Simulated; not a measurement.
Two G0W0 runs on AlGaP2 (zincblende [001] superlattice).

The cell holds 24 atoms: 6 Ga, 12 P and 6 Al. Its edges and angles: a = 3.830 Å, b = 3.830 Å, c = 32.440 Å, α = 90.0°, β = 90.0°, γ = 90.0°. It derives from GaP. Regions: GaP, 12 atoms (6 Ga and 6 P); AlP, 12 atoms (6 Al and 6 P). The structure's axis is c.

```xyz
24
Lattice="3.8300 0.0000 0.0000 0.0000 3.8300 0.0000 0.0000 0.0000 32.4398" Properties=species:S:1:pos:R:3 pbc="T T T"
Ga    0.0000    0.0000    0.7278
P     1.9150    0.0000    2.0695
Ga    1.9150    1.9150    3.4102
P     0.0000    1.9150    4.7512
Ga    0.0000    0.0000    6.0923
P     1.9150    0.0000    7.4334
Ga    1.9150    1.9150    8.7745
P     0.0000    1.9150   10.1157
Ga    0.0000    0.0000   11.4567
P     1.9150    0.0000   12.7974
Ga    1.9150    1.9150   14.1391
P     0.0000    1.9150   15.4857
Al    0.0000    0.0000   16.8427
P     1.9150    0.0000   18.2040
Al    1.9150    1.9150   19.5663
P     0.0000    1.9150   20.9287
Al    0.0000    0.0000   22.2910
P     1.9150    0.0000   23.6533
Al    1.9150    1.9150   25.0156
P     0.0000    1.9150   26.3779
Al    0.0000    0.0000   27.7403
P     1.9150    0.0000   29.1026
Al    1.9150    1.9150   30.4639
P     0.0000    1.9150   31.8209
```

The structure was relaxed with LDA. The runs that relaxed it are not among those shown. PAW set soft_2, made with PBE.

The first (start LDA, 4×4×1 mesh, 1420 empty bands, screening to 120 eV; 1 × NVIDIA H100 80GB HBM3 (shared by 6 runs) with 3 threads of AMD EPYC 7R13 (Zen 3), shared host) gave, on its mesh: starting gap 1.13 eV, G0W0 gap 1.81 eV, RPA ε∞ (mean) 10.80, 1.9 min.

The second changes empty bands from 1420 to 359 and screening cutoff (eV) from 120.0 to 48. What does it give?

It gave: starting gap 1.13 eV, G0W0 gap 1.57 eV, RPA ε∞ (mean) 11.00, 25 s. The G0W0 gap moves by −0.24 eV, +0.00 eV from the start and −0.24 eV from the correction. Σc changes by +0.48 eV at the valence top and +0.24 eV at the conduction bottom, and Σx − Vxc between them by +0.00 eV.

Limits: not at the basis limit; no spin-orbit coupling; coarse k mesh.

[Paths, hosts, dates, memory and timing lines, banners, echoed tables and standing remarks are left out of the program output.]

[Logs are printed without paths, hosts, clocks, repeated set-up lines and the standing remarks that a program may print on its own settings, such as how far it seeks lower states.]

[Runs of the session that timed out or met a known fault of the program may be left out.]

[Cells called generated may have been cut or substituted from an entry of the Crystallography Open Database or the Materials Project.]

[Hosts, paths, dates, database ids (printed as entryN), source tags and the programs' standing remarks are cut or masked in the printed files.]
